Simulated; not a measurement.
Records of electronic-structure calculations.

Electron–phonon scattering in HfNb2 in the C11b ordering. It takes space group I4/mmm (No. 139, tetragonal). The conventional cell has a = 3.337 Å, b = 3.337 Å, c = 10.140 Å, α = 90.00°, β = 90.00°, γ = 90.00°. Nearest to Hf lie 10 Nb at 2.99 to 3.23 Å and 4 Hf at 3.34 Å. Nearest to Nb lie 4 Nb at 2.74 Å and 5 Hf at 2.99 to 3.23 Å. Farther neighbours are not listed. The calculation used DFT PBEsol, scalar-relativistic, plane waves, PAW, with cutoff 420 eV, 6×6×6 k-mesh, Methfessel-Paxton occupations, smearing width 0.2 eV, 8×8×8 scattering mesh, electron occupations off, 2×2×2 q-mesh in one of its runs. The run is PBEsol, q 2×2×2, k 6×6×6, scattering 8×8×8. The coupling constant λ is 1.48. The log mean phonon energy ħω_log is 11.9 meV, the states at the Fermi level are 2.18 states/eV/spin/cell and the resistivity at 300 K is 39.1, 39.1, 62.3 μΩ cm (xx, yy, zz). The Drude plasma energy is 6.27, 6.27, 5.04 eV (xx, yy, zz). The resistivity times mean free path is 5.84, 5.84, 8.27 × 10⁻¹⁶ Ω m² (xx, yy, zz), the Hall coefficient at 300 K is 6.7, 6.7, 7.1 (field along x, y, z) × 10⁻¹¹ m³/C and the change between its two finest scattering meshes is λ 3 %, resistivity at 300 K 34 %. The time of that run is 1.8 min. It took 9 runs, 7.7 min in all on 4 threads of Arm Neoverse V2, shared host (the runs of this entry). On the last rung that gave a resistivity at the base settings (q 2×2×2, k 6×6×6, scattering 8×8×8), HfNb2 in the C11b ordering has λ = 1.5 and a phonon-limited resistivity of 46.9 μΩ cm at 300 K. Twice the integral of α²F/ω over this curve gives λ = 1.5, half of it from below 13.6 meV. The structure was built from a prototype and need not be the compound's stable phase. The program's warnings: phonon interpolation lacks quadrupole term. The resistivity is not converged: the component that moves most changes by 34 % between the two finest meshes at 300 K. No spin–orbit coupling, which matters for Hf. The structure is a hand-built model. A finer rung stopped at an imaginary mode of its scattering step, so the stability of the lattice, and with it these numbers, is not settled. At 800 K the mean free path from ρℓ/ρ falls to about 0.47 nm in the direction where it is shortest, a few atomic spacings, where real metals begin to saturate below the Boltzmann values. In the run quoted no mode is imaginary at the wavevectors of the 2×2×2 mesh; another run of the session found or stopped at an imaginary mode. Only scattering by harmonic phonons counts; impurities, grain boundaries and thermal expansion are left out. The structure was built by hand as an ordered model, and its stability against other phases was not tested.

[Hosts, paths, dates, database ids (printed as entryN), source tags and the programs' standing remarks are cut or masked in the printed files.]
